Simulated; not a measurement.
# Photoemission of amorphous Ge2Sb2Te5

Aim: make a small model of amorphous Ge2Sb2Te5 and see how disorder spreads its core levels and valence spectrum. Spin–orbit coupling is left out of the bands throughout.

Program: an electronic-structure code. Level of theory: DFT, PBE, plane-wave PAW, scalar-relativistic; PAW set soft_1. Results are calculated unless marked as measured.

## (1) Set-up

The cell holds 27 atoms: 6 Ge, 6 Sb and 15 Te. Its edges and angles: a = 9.535 Å, b = 9.535 Å, c = 9.535 Å, α = 90.0°, β = 90.0°, γ = 90.0°. How the cell was made: glass; density 5.9 g/cm³; hottest run set to 1800 K; random start, relaxed, three short dynamics runs, relaxed.

## (2) Relaxation

Random starting positions are first pushed apart, with loose settings.

Input file input.yaml:

```yaml
crystal:
  lattice:
    - [9.5353205541, 0.0, 0.0]
    - [0.0, 9.5353205541, 0.0]
    - [0.0, 0.0, 9.5353205541]
  atoms:
    - { symbol: Ge, position: [0.870249204, 0.2868172091, 0.6031481501] }
    - { symbol: Ge, position: [0.7775340829, 0.7160746296, 0.9153801205] }
    - { symbol: Ge, position: [0.4372480001, 0.484944327, 0.0651541974] }
    - { symbol: Ge, position: [0.2991810732, 0.7407484829, 0.2797472197] }
    - { symbol: Ge, position: [0.7825909153, 0.9877407469, 0.9862385493] }
    - { symbol: Ge, position: [0.882862567, 0.9128100518, 0.7082069141] }
    - { symbol: Sb, position: [0.5544968773, 0.9232382081, 0.0897307799] }
    - { symbol: Sb, position: [0.3701315451, 0.6059389435, 0.4777298969] }
    - { symbol: Sb, position: [0.1265184072, 0.9627815849, 0.1327745372] }
    - { symbol: Sb, position: [0.7627917243, 0.3209641177, 0.1893320194] }
    - { symbol: Sb, position: [0.1693928131, 0.7664672575, 0.6726752526] }
    - { symbol: Sb, position: [0.7820426721, 0.5400694637, 0.6167050085] }
    - { symbol: Te, position: [0.5925262357, 0.6358831295, 0.3229057946] }
    - { symbol: Te, position: [0.7206033319, 0.0146665234, 0.3772198037] }
    - { symbol: Te, position: [0.0546639007, 0.1258225746, 0.9045877697] }
    - { symbol: Te, position: [0.6025450251, 0.7909309547, 0.6057196931] }
    - { symbol: Te, position: [0.0150195162, 0.1956395288, 0.2173418731] }
    - { symbol: Te, position: [0.9941788613, 0.7488226639, 0.4905513349] }
    - { symbol: Te, position: [0.654055948, 0.4101121511, 0.9462652947] }
    - { symbol: Te, position: [0.2559041597, 0.1175858235, 0.5971213734] }
    - { symbol: Te, position: [0.3888317818, 0.9423180292, 0.8636183421] }
    - { symbol: Te, position: [0.4176046979, 0.5643077899, 0.7699030209] }
    - { symbol: Te, position: [0.0848165814, 0.6580824641, 0.1883011786] }
    - { symbol: Te, position: [0.1096626092, 0.456780479, 0.520677277] }
    - { symbol: Te, position: [0.4793323761, 0.1947722795, 0.3033098536] }
    - { symbol: Te, position: [0.9665412623, 0.5633820743, 0.8270075574] }
    - { symbol: Te, position: [0.6285568281, 0.2760241036, 0.6592503079] }
kpoints:
  mp_grid: { grid: [1, 1, 1] }
scf:
  occupations: { method: fermi_dirac, width: 0.1 }
  n_extra_bands: 19
hamiltonian:
  xc: pbe
  pseudopotentials: { kind: paw, paw: { folder: soft_1 } }
output:
  forces: true
basis:
  ecutwfc: 320
relax:
  f_tol: 0.2
  max_steps: 25
```

The run is started by

```bash
> dft run input.yaml --threads 8 --pin off --max-ram 23552MiB --backend cpu --events-out ev --progress --plain --runs-dir out
```

Numbers of over 12 decimals in the logs are rounded to 6 here.

The log of the run:

```text
Warning: basis.ecutwfc = 320 eV is below the records' recommended 420 eV, and the density's cutoff is lower with it unless basis.ecutrho_ratio is high enough to keep the records' density cutoff: compare with a run at a higher cutoff
scf.n_extra_bands = 19 over 207 filled bands (N_el = 414.0): the run solves 226 bands
Engine: dft, aarch64-unknown-linux-gnu
Pseudopotentials: kind: paw
Pseudopotential: Ge, paw, valence charge 14, recommended cutoff 420 eV (normal), soft_1/Ge.paw
Pseudopotential: Sb, paw, valence charge 15, recommended cutoff 420 eV (normal), soft_1/Sb.paw
Pseudopotential: Te, paw, valence charge 16, recommended cutoff 420 eV (normal), soft_1/Te.paw
Functional definition: PBE
  parameter kappa = 0.804
  parameter beta = 0.066725
  exchange = pbe_x(kappa = kappa, mu = beta*pi^2/3)
  correlation = pbe_c(beta = beta)
Crystal: 27 atoms, lattice volume = 866.974 Å³
Basis set: ecut = 320 eV, 11123 PW (Γ), exchange–correlation on 120×120×120 points (8 copies of the dense FFT grid, shifted against one another)
Bands: 226, of which v1, the nominal top of the filled ones, is band 207 counted from 1 (206 counted from 0)
Symmetry: 1 space group operations
Space group: P1 (ITA 1), of the structure as read, at distance tolerance 9.5e-5 Å
k-points: 1
Non-local potential: Ge, projectors of the file, l = 0: 2, l = 1: 2, l = 2: 3, l = 3: 1
Non-local potential: Sb, projectors of the file, l = 0: 2, l = 1: 2, l = 2: 2, l = 3: 1
Non-local potential: Te, projectors of the file, l = 0: 2, l = 1: 2, l = 2: 2, l = 3: 1
PAW form: soft (Blöchl's): semilocal exchange-correlation on the pseudo side does not see the compensation charge
PAW one-centre angular grid: Ge, 590 points (default); XC on 64 Gauss nodes
PAW one-centre angular grid: Sb, 590 points (default); XC on 64 Gauss nodes
PAW one-centre angular grid: Te, 590 points (default); XC on 64 Gauss nodes
Initial density: superposition of atomic densities (chi_scale 0.1, normalization cell, long waves kept (reshape's long-wave potential 0.05 eV rms))
Initial wavefunctions: pseudopotential atomic-orbital guess
Functional: x = pbe(κ = 0.804, μ = 0.219515), c = pbe(β = 0.066725)
SCF iter   1: F=—  HF=-169365.042105 eV  |F-HF|=—  |Δ(HF+E_count)|=         —  Δρ=1.81e-2  dr2=9.49e0  ethr=3.10e-3  ⟨swp⟩=6.0  Hψ=926  notcnv=0
preconditioner: auto → LDOS  [metal: Δε(μ)=0.161 eV  Ē_g=6.729 eV  σ=0.100 eV  W_gap=0.36  n_scr=202 (ndim 8)  ℏωp=15.1 eV  f_vac=0.064  D(μ)=20.42/eV (n_scr^D=122)  β→1.0]
SCF iter   2: F=—  HF=-169363.714643 eV  |F-HF|=—  |Δ(HF+E_count)|=    1.33e0  Δρ=8.00e-3  dr2=1.02e0  ethr=2.29e-3  ⟨swp⟩=3.0  Hψ=340  notcnv=0
SCF iter   3: F=—  HF=-169363.568649 eV  |F-HF|=—  |Δ(HF+E_count)|=   1.46e-1  Δρ=3.54e-3  dr2=3.80e-1  ethr=2.45e-4  ⟨swp⟩=4.0  Hψ=463  notcnv=0
SCF iter   4: F=—  HF=-169363.515320 eV  |F-HF|=—  |Δ(HF+E_count)|=   5.33e-2  Δρ=1.46e-3  dr2=8.33e-2  ethr=9.17e-5  ⟨swp⟩=2.0  Hψ=434  notcnv=0
SCF iter   5: F=—  HF=-169363.504432 eV  |F-HF|=—  |Δ(HF+E_count)|=   1.09e-2  Δρ=4.82e-4  dr2=7.03e-3  ethr=2.01e-5  ⟨swp⟩=2.0  Hψ=273  notcnv=0
SCF iter   6: F=—  HF=-169363.503519 eV  |F-HF|=—  |Δ(HF+E_count)|=   9.13e-4  Δρ=1.77e-4  dr2=8.76e-4  ethr=1.70e-6  ⟨swp⟩=2.0  Hψ=428  notcnv=0
SCF iter   7: F=-169363.503383 eV  HF=-169363.503449 eV  |F-HF|=6.61e-5  |Δ(HF+E_count)|=   6.98e-5  Δρ=6.71e-5  dr2=9.56e-5  ethr=2.42e-8  ⟨swp⟩=3.0  Hψ=898  notcnv=0
SCF 1 converged in 7 iterations: F = -169363.503383 eV  dr2 = 9.56e-5
  greatest PAW one-centre occupation: 0.998 electrons in one spin orbital (limit 2), on the Te atom at site 17 (counted from 0), in its partial waves of l = 2
relax step   1: F+E_penalty+E_count = -169363.50338283 eV  Δ(F+E_penalty+E_count) = +0.000e0 eV  max|allowed force component| = 4.745e0 eV/Å  Δτ_max = 0.0000 Å  (7 SCF iters, dr2 threshold 1.00e-4 eV, accepted)
Initial density: handed on by an earlier stage of this run
Initial wavefunctions: those handed on with the density
iter 1 solved again at ethr=1.23e-4 eV; its pass at ethr=3.10e-3 eV (dr2=5.11e-1 eV) is discarded
SCF iter   1: F=—  HF=-169369.320500 eV  |F-HF|=—  |Δ(HF+E_count)|=         —  Δρ=5.49e-3  dr2=5.11e-1  ethr=1.23e-4  ⟨swp⟩=1.0  Hψ=997  notcnv=0
preconditioner: auto → LDOS  [metal: Δε(μ)=0.105 eV  Ē_g=6.588 eV  σ=0.100 eV  W_gap=0.25  n_scr=202 (ndim 8)  ℏωp=15.1 eV  f_vac=0.064  D(μ)=18.67/eV (n_scr^D=92)  β→1.0]
SCF iter   2: F=—  HF=-169369.260621 eV  |F-HF|=—  |Δ(HF+E_count)|=   5.99e-2  Δρ=2.03e-3  dr2=6.63e-2  ethr=1.23e-4  ⟨swp⟩=2.0  Hψ=317  notcnv=0
SCF iter   3: F=—  HF=-169369.252284 eV  |F-HF|=—  |Δ(HF+E_count)|=   8.34e-3  Δρ=8.86e-4  dr2=1.97e-2  ethr=1.60e-5  ⟨swp⟩=2.0  Hψ=426  notcnv=0
SCF iter   4: F=—  HF=-169369.248772 eV  |F-HF|=—  |Δ(HF+E_count)|=   3.51e-3  Δρ=3.19e-4  dr2=2.62e-3  ethr=4.76e-6  ⟨swp⟩=2.0  Hψ=313  notcnv=0
SCF iter   5: F=—  HF=-169369.248376 eV  |F-HF|=—  |Δ(HF+E_count)|=   3.96e-4  Δρ=9.38e-5  dr2=2.64e-4  ethr=6.32e-7  ⟨swp⟩=2.0  Hψ=277  notcnv=0
SCF iter   6: F=-169369.248332 eV  HF=-169369.248344 eV  |F-HF|=1.19e-5  |Δ(HF+E_count)|=   3.15e-5  Δρ=2.94e-5  dr2=1.87e-5  ethr=2.42e-8  ⟨swp⟩=3.0  Hψ=834  notcnv=0
SCF 2 converged in 6 iterations: F = -169369.248332 eV  dr2 = 1.87e-5
relax step   2: F+E_penalty+E_count = -169369.24833218 eV  Δ(F+E_penalty+E_count) = -5.745e0 eV  max|allowed force component| = 1.893e0 eV/Å  Δτ_max = 0.1948 Å  (6 SCF iters, dr2 threshold 1.00e-4 eV, accepted)
SCF iter   1: F=—  HF=-169372.505037 eV  |F-HF|=—  |Δ(HF+E_count)|=         —  Δρ=4.99e-3  dr2=3.94e-1  ethr=1.51e-3  ⟨swp⟩=6.0  Hψ=566  notcnv=0
preconditioner: auto → LDOS  [metal: Δε(μ)=0.099 eV  Ē_g=6.539 eV  σ=0.100 eV  W_gap=0.24  n_scr=202 (ndim 8)  ℏωp=15.1 eV  f_vac=0.055  D(μ)=16.75/eV (n_scr^D=92)  β→1.0]
SCF iter   2: F=—  HF=-169372.463771 eV  |F-HF|=—  |Δ(HF+E_count)|=   4.13e-2  Δρ=1.97e-3  dr2=6.69e-2  ethr=9.52e-5  ⟨swp⟩=2.0  Hψ=358  notcnv=0
SCF iter   3: F=—  HF=-169372.453675 eV  |F-HF|=—  |Δ(HF+E_count)|=   1.01e-2  Δρ=7.69e-4  dr2=1.57e-2  ethr=1.61e-5  ⟨swp⟩=2.0  Hψ=430  notcnv=0
SCF iter   4: F=—  HF=-169372.450931 eV  |F-HF|=—  |Δ(HF+E_count)|=   2.74e-3  Δρ=2.45e-4  dr2=1.38e-3  ethr=3.78e-6  ⟨swp⟩=2.0  Hψ=350  notcnv=0
SCF iter   5: F=—  HF=-169372.450753 eV  |F-HF|=—  |Δ(HF+E_count)|=   1.78e-4  Δρ=7.41e-5  dr2=1.52e-4  ethr=3.34e-7  ⟨swp⟩=2.0  Hψ=422  notcnv=0
SCF iter   6: F=-169372.450735 eV  HF=-169372.450740 eV  |F-HF|=4.88e-6  |Δ(HF+E_count)|=   1.33e-5  Δρ=2.60e-5  dr2=1.15e-5  ethr=2.42e-8  ⟨swp⟩=3.0  Hψ=872  notcnv=0
SCF 3 converged in 6 iterations: F = -169372.450735 eV  dr2 = 1.15e-5
[...]
relax step  14: F+E_penalty+E_count = -169382.92085539 eV  Δ(F+E_penalty+E_count) = -3.179e-1 eV  max|allowed force component| = 2.199e-1 eV/Å  Δτ_max = 0.1929 Å  (6 SCF iters, dr2 threshold 4.90e-5 eV, accepted)
relax step  15: F+E_penalty+E_count = -169383.24980130 eV  Δ(F+E_penalty+E_count) = -3.289e-1 eV  max|allowed force component| = 2.261e-1 eV/Å  Δτ_max = 0.1929 Å  (10 SCF iters, accepted)
relax step  16: F+E_penalty+E_count = -169383.57083856 eV  Δ(F+E_penalty+E_count) = -3.210e-1 eV  max|allowed force component| = 2.962e-1 eV/Å  Δτ_max = 0.1921 Å  (10 SCF iters, accepted)
relax step  17: F+E_penalty+E_count = -169383.88178561 eV  Δ(F+E_penalty+E_count) = -3.109e-1 eV  max|allowed force component| = 3.021e-1 eV/Å  Δτ_max = 0.1954 Å  (6 SCF iters, dr2 threshold 8.77e-5 eV, accepted)
relax step  18: F+E_penalty+E_count = -169384.04889828 eV  Δ(F+E_penalty+E_count) = -1.671e-1 eV  max|allowed force component| = 2.172e-1 eV/Å  Δτ_max = 0.1959 Å  (6 SCF iters, dr2 threshold 9.13e-5 eV, accepted)
relax step  19: F+E_penalty+E_count = -169384.12594643 eV  Δ(F+E_penalty+E_count) = -7.705e-2 eV  max|allowed force component| = 3.322e-1 eV/Å  Δτ_max = 0.2000 Å  (9 SCF iters, accepted)
relax step  20: F+E_penalty+E_count = -169384.26998868 eV  Δ(F+E_penalty+E_count) = -1.440e-1 eV  max|allowed force component| = 2.523e-1 eV/Å  Δτ_max = 0.1451 Å  (6 SCF iters, dr2 threshold 5.70e-5 eV, accepted)
relax step  21: F+E_penalty+E_count = -169384.39606457 eV  Δ(F+E_penalty+E_count) = -1.261e-1 eV  max|allowed force component| = 1.724e-1 eV/Å  Δτ_max = 0.1930 Å  (10 SCF iters, accepted)
SCF iter   1: F=—  HF=-169384.512526 eV  |F-HF|=—  |Δ(HF+E_count)|=         —  Δρ=3.64e-3  dr2=1.48e-1  ethr=4.71e-4  ⟨swp⟩=7.0  Hψ=684  notcnv=0
preconditioner: auto → LDOS  [insulator: Δε(μ)=0.562 eV  Ē_g=7.105 eV  σ=0.100 eV  W_gap=0.89  n_scr=202 (ndim 8)  ℏωp=15.1 eV  f_vac=0.077  D(μ)=2.39/eV (n_scr^D=6)  ε∞_Penn≈5.5  β→1.0]
SCF iter   2: F=—  HF=-169384.584130 eV  |F-HF|=—  |Δ(HF+E_count)|=   7.16e-2  Δρ=3.01e-3  dr2=5.33e-1  ethr=3.58e-5  ⟨swp⟩=3.0  Hψ=519  notcnv=0
SCF iter   3: F=—  HF=-169384.510319 eV  |F-HF|=—  |Δ(HF+E_count)|=   7.38e-2  Δρ=1.18e-3  dr2=1.05e-1  ethr=3.58e-5  ⟨swp⟩=3.0  Hψ=453  notcnv=0
SCF iter   4: F=—  HF=-169384.495115 eV  |F-HF|=—  |Δ(HF+E_count)|=   1.52e-2  Δρ=3.58e-4  dr2=7.03e-3  ethr=2.53e-5  ⟨swp⟩=2.0  Hψ=271  notcnv=0
SCF iter   5: F=—  HF=-169384.493881 eV  |F-HF|=—  |Δ(HF+E_count)|=   1.23e-3  Δρ=9.99e-5  dr2=3.66e-4  ethr=1.70e-6  ⟨swp⟩=2.0  Hψ=279  notcnv=0
SCF iter   6: F=—  HF=-169384.493879 eV  |F-HF|=—  |Δ(HF+E_count)|=   1.95e-6  Δρ=3.96e-5  dr2=2.74e-5  ethr=8.84e-8  ⟨swp⟩=2.0  Hψ=401  notcnv=0
SCF iter   7: F=—  HF=-169384.494388 eV  |F-HF|=—  |Δ(HF+E_count)|=   5.09e-4  Δρ=1.79e-5  dr2=4.94e-6  ethr=6.62e-9  ⟨swp⟩=2.0  Hψ=283  notcnv=0
SCF iter   8: F=—  HF=-169384.494389 eV  |F-HF|=—  |Δ(HF+E_count)|=   3.37e-7  Δρ=8.42e-6  dr2=8.91e-7  ethr=1.19e-9  ⟨swp⟩=2.0  Hψ=274  notcnv=0
SCF iter   9: F=—  HF=-169384.494389 eV  |F-HF|=—  |Δ(HF+E_count)|=   9.69e-8  Δρ=3.53e-6  dr2=1.15e-7  ethr=2.15e-10  ⟨swp⟩=2.0  Hψ=278  notcnv=0
SCF iter  10: F=-169384.494389 eV  HF=-169384.494389 eV  |F-HF|=1.72e-9  |Δ(HF+E_count)|=   3.82e-8  Δρ=1.45e-6  dr2=2.09e-8  ethr=2.42e-11  ⟨swp⟩=4.0  Hψ=777  notcnv=0
SCF 22 converged in 10 iterations: F = -169384.494389 eV  dr2 = 2.09e-8
relax step  22: F+E_penalty+E_count = -169384.49438877 eV  Δ(F+E_penalty+E_count) = -9.832e-2 eV  max|allowed force component| = 1.660e-1 eV/Å  Δτ_max = 0.1960 Å  (10 SCF iters, accepted)
SCF converged after 10 iterations
Free energy (F): -169384.494389 eV
Harris-Foulkes:  -169384.494389 eV  (|F-HF|=1.72e-9)
Internal energy: -169384.388011 eV  (E = F + TS)
E sigma→0 (E₀):  -169384.441200 eV
Entropy (-TS):   -0.106378 eV (-3.940 meV/atom)
Fermi energy:    8.015190 eV
--- Per-component energies (eV) ---
  E_band       = -6175.619164
  E_kinetic    = 4080.913883
  E_local      = -52599.237257  (includes V_loc(G=0)·N_el)
  E_nonlocal   = 4586.032335
  E_hartree    = 24970.304092
  E_xc         = -2861.055074
  E_vxc        = -2461.875142  (∫ρ·V_xc dr)
  E_paw        = -109346.252334  (= ΣΔE_a)
  E_vpaw       = -9722.073535  (= ΣTr[D̂ρ^β])
  E_aug_tail   = 0.009744  (compensation charges beyond the density's cutoff)
  E_ewald      = -38215.103400
  E_smearing   = -0.106378  (= −TS)
  E_closure    = -0.000000  (closes the sum)
  Σ components = -169384.494389   (vs F -169384.494389, Δ=0.00e0)
--- Forces (eV/Å), atoms counted from 1 ---
  atom   1  Ge    -0.03324341    -0.10422876    -0.03824630
  atom   2  Ge    -0.03432180    -0.01791624     0.03151915
  atom   3  Ge     0.00491177     0.02122222    -0.01175723
  atom   4  Ge     0.07872233    -0.04545007    -0.03217654
  atom   5  Ge    -0.09251069     0.11255105     0.11793913
  atom   6  Ge    -0.03511732    -0.00208620     0.05232569
  atom   7  Sb    -0.11690518    -0.05665264    -0.07707909
  atom   8  Sb     0.05097866     0.09589023     0.05846771
  atom   9  Sb    -0.09836574    -0.01548880    -0.01623914
  atom  10  Sb     0.06213896    -0.03177266     0.01419534
  atom  11  Sb     0.05053678     0.07756812     0.06280225
  atom  12  Sb    -0.01505595    -0.09068096    -0.10325551
  atom  13  Te     0.05294343     0.01835075     0.06092700
  atom  14  Te     0.09362876    -0.10168568    -0.13271543
  atom  15  Te     0.14547508    -0.03959749    -0.14455273
  atom  16  Te     0.02923778    -0.06430510     0.00658588
  atom  17  Te    -0.05896958    -0.02563369     0.10374064
  atom  18  Te    -0.05931913    -0.01250890     0.08190514
  atom  19  Te    -0.00504201    -0.05026246    -0.00129876
  atom  20  Te     0.04516104     0.07107760     0.01912061
  atom  21  Te    -0.02500391    -0.01029276     0.04275803
  atom  22  Te     0.05377619     0.06962727    -0.01298525
  atom  23  Te     0.01618189     0.04167026     0.01143587
  atom  24  Te     0.00234171     0.11485193    -0.16604502
  atom  25  Te    -0.04292669    -0.03470779     0.04047534
  atom  26  Te    -0.05838041    -0.01088674     0.01984490
  atom  27  Te    -0.01084981     0.09134022     0.01227939
  max |Σ_I F_I| component: 2.89e-5 eV/Å
--- Relaxed structure (22 steps of the walk, 22 accepted, 0 SCFs on fresh bases) ---
  F+E_penalty+E_count = -169384.49438877 eV   max|allowed force component| = 1.660e-1 eV/Å
  atoms:
    - { symbol: Ge, position: [0.990075, 0.231526, 0.621679] }
    - { symbol: Ge, position: [0.749291, 0.596948, 0.883109] }
    - { symbol: Ge, position: [0.441527, 0.535629, 0.161234] }
    - { symbol: Ge, position: [0.344522, 0.749298, 0.260433] }
    - { symbol: Ge, position: [0.783804, 0.849096, 1.017956] }
    - { symbol: Ge, position: [0.873263, 0.936489, 0.717005] }
    - { symbol: Sb, position: [0.499843, 0.938830, 0.125993] }
    - { symbol: Sb, position: [0.387357, 0.647407, 0.534963] }
    - { symbol: Sb, position: [0.117046, 0.924107, 0.178643] }
    - { symbol: Sb, position: [0.744344, 0.290012, 0.221981] }
    - { symbol: Sb, position: [0.168189, 0.806045, 0.719322] }
    - { symbol: Sb, position: [0.694116, 0.600312, 0.589097] }
    - { symbol: Te, position: [0.721664, 0.612474, 0.217300] }
    - { symbol: Te, position: [0.761171, -0.022346, 0.273999] }
    - { symbol: Te, position: [-0.031100, 0.186526, 0.915084] }
    - { symbol: Te, position: [0.613255, 0.927915, 0.609520] }
    - { symbol: Te, position: [0.087743, 0.248923, 0.221893] }
    - { symbol: Te, position: [0.919017, 0.772757, 0.473614] }
    - { symbol: Te, position: [0.696509, 0.312065, 0.895493] }
    - { symbol: Te, position: [0.157040, 0.033223, 0.494138] }
    - { symbol: Te, position: [0.261780, 1.009698, 0.908145] }
    - { symbol: Te, position: [0.433491, 0.587964, 0.877672] }
    - { symbol: Te, position: [0.082775, 0.567693, 0.208108] }
    - { symbol: Te, position: [0.077880, 0.517148, 0.562688] }
    - { symbol: Te, position: [0.426782, 0.251760, 0.195805] }
    - { symbol: Te, position: [1.067074, 0.560755, 0.894730] }
    - { symbol: Te, position: [0.711423, 0.271471, 0.551000] }
```

The job ended after 36 s (8 threads of Arm Neoverse V2, shared host; peak memory 0.81 GiB; 4 min of CPU time).

Step by step:

```
step  energy less that of the first step (eV)  largest force component (eV/Å)
   1                                   0.0000                          4.7448
   2                                  -5.7449                          1.8927
   3                                  -8.9474                          1.3189
   4                                 -10.9896                          1.0074
   5                                 -12.5066                          0.7211
   6                                 -13.8768                          0.6902
   7                                 -14.9709                          0.7711
   8                                 -16.0323                          0.8415
   9                                 -16.9915                          0.6960
  10                                 -17.8133                          0.4670
  11                                 -18.3553                          0.3726
  12                                 -18.7680                          0.3054
  13                                 -19.0996                          0.2701
  14                                 -19.4175                          0.2199
  15                                 -19.7464                          0.2261
  16                                 -20.0675                          0.2962
  17                                 -20.3784                          0.3021
  18                                 -20.5455                          0.2172
  19                                 -20.6226                          0.3322
  20                                 -20.7666                          0.2523
  21                                 -20.8927                          0.1724
  22                                 -20.9910                          0.1660
```

The atoms that moved most (Å):

```
atom      dx      dy      dz  length
Te13   1.231  -0.223  -1.007   1.606
Te20  -0.943  -0.804  -0.982   1.581
Te21  -1.211   0.642   0.425   1.436
 Ge5   0.012  -1.322   0.302   1.356
Te16   0.102   1.306   0.036   1.311
Te27   0.790  -0.043  -1.032   1.301
 Ge1   1.143  -0.527   0.177   1.271
Te25  -0.501   0.543  -1.025   1.264
```

This step gave:

```yaml
free_energy: -169384.4944 eV
energy_at_zero_smearing: -169384.4412 eV
smearing_term_ts: 0.1064 eV
fermi_energy: 8.015 eV
gap_by_band_count: 0.5501 eV
symmetry_operations: 1
```

The relaxation ends 777 meV an atom lower, with a largest force component of 0.17 eV/Å.

(Continued in part 2 of 7.)

[Logs are printed without paths, hosts, clocks, repeated set-up lines and the standing remarks that a program may print on its own settings, such as how far it seeks lower states.]

[Hosts, paths, dates, database ids (printed as entryN), source tags and the programs' standing remarks are cut or masked in the printed files.]

[Maps of the electrostatic potential energy from the program leave out the sawtooth potential of an applied field or a dipole correction, so their vacuum need not be flat; work functions include it.]
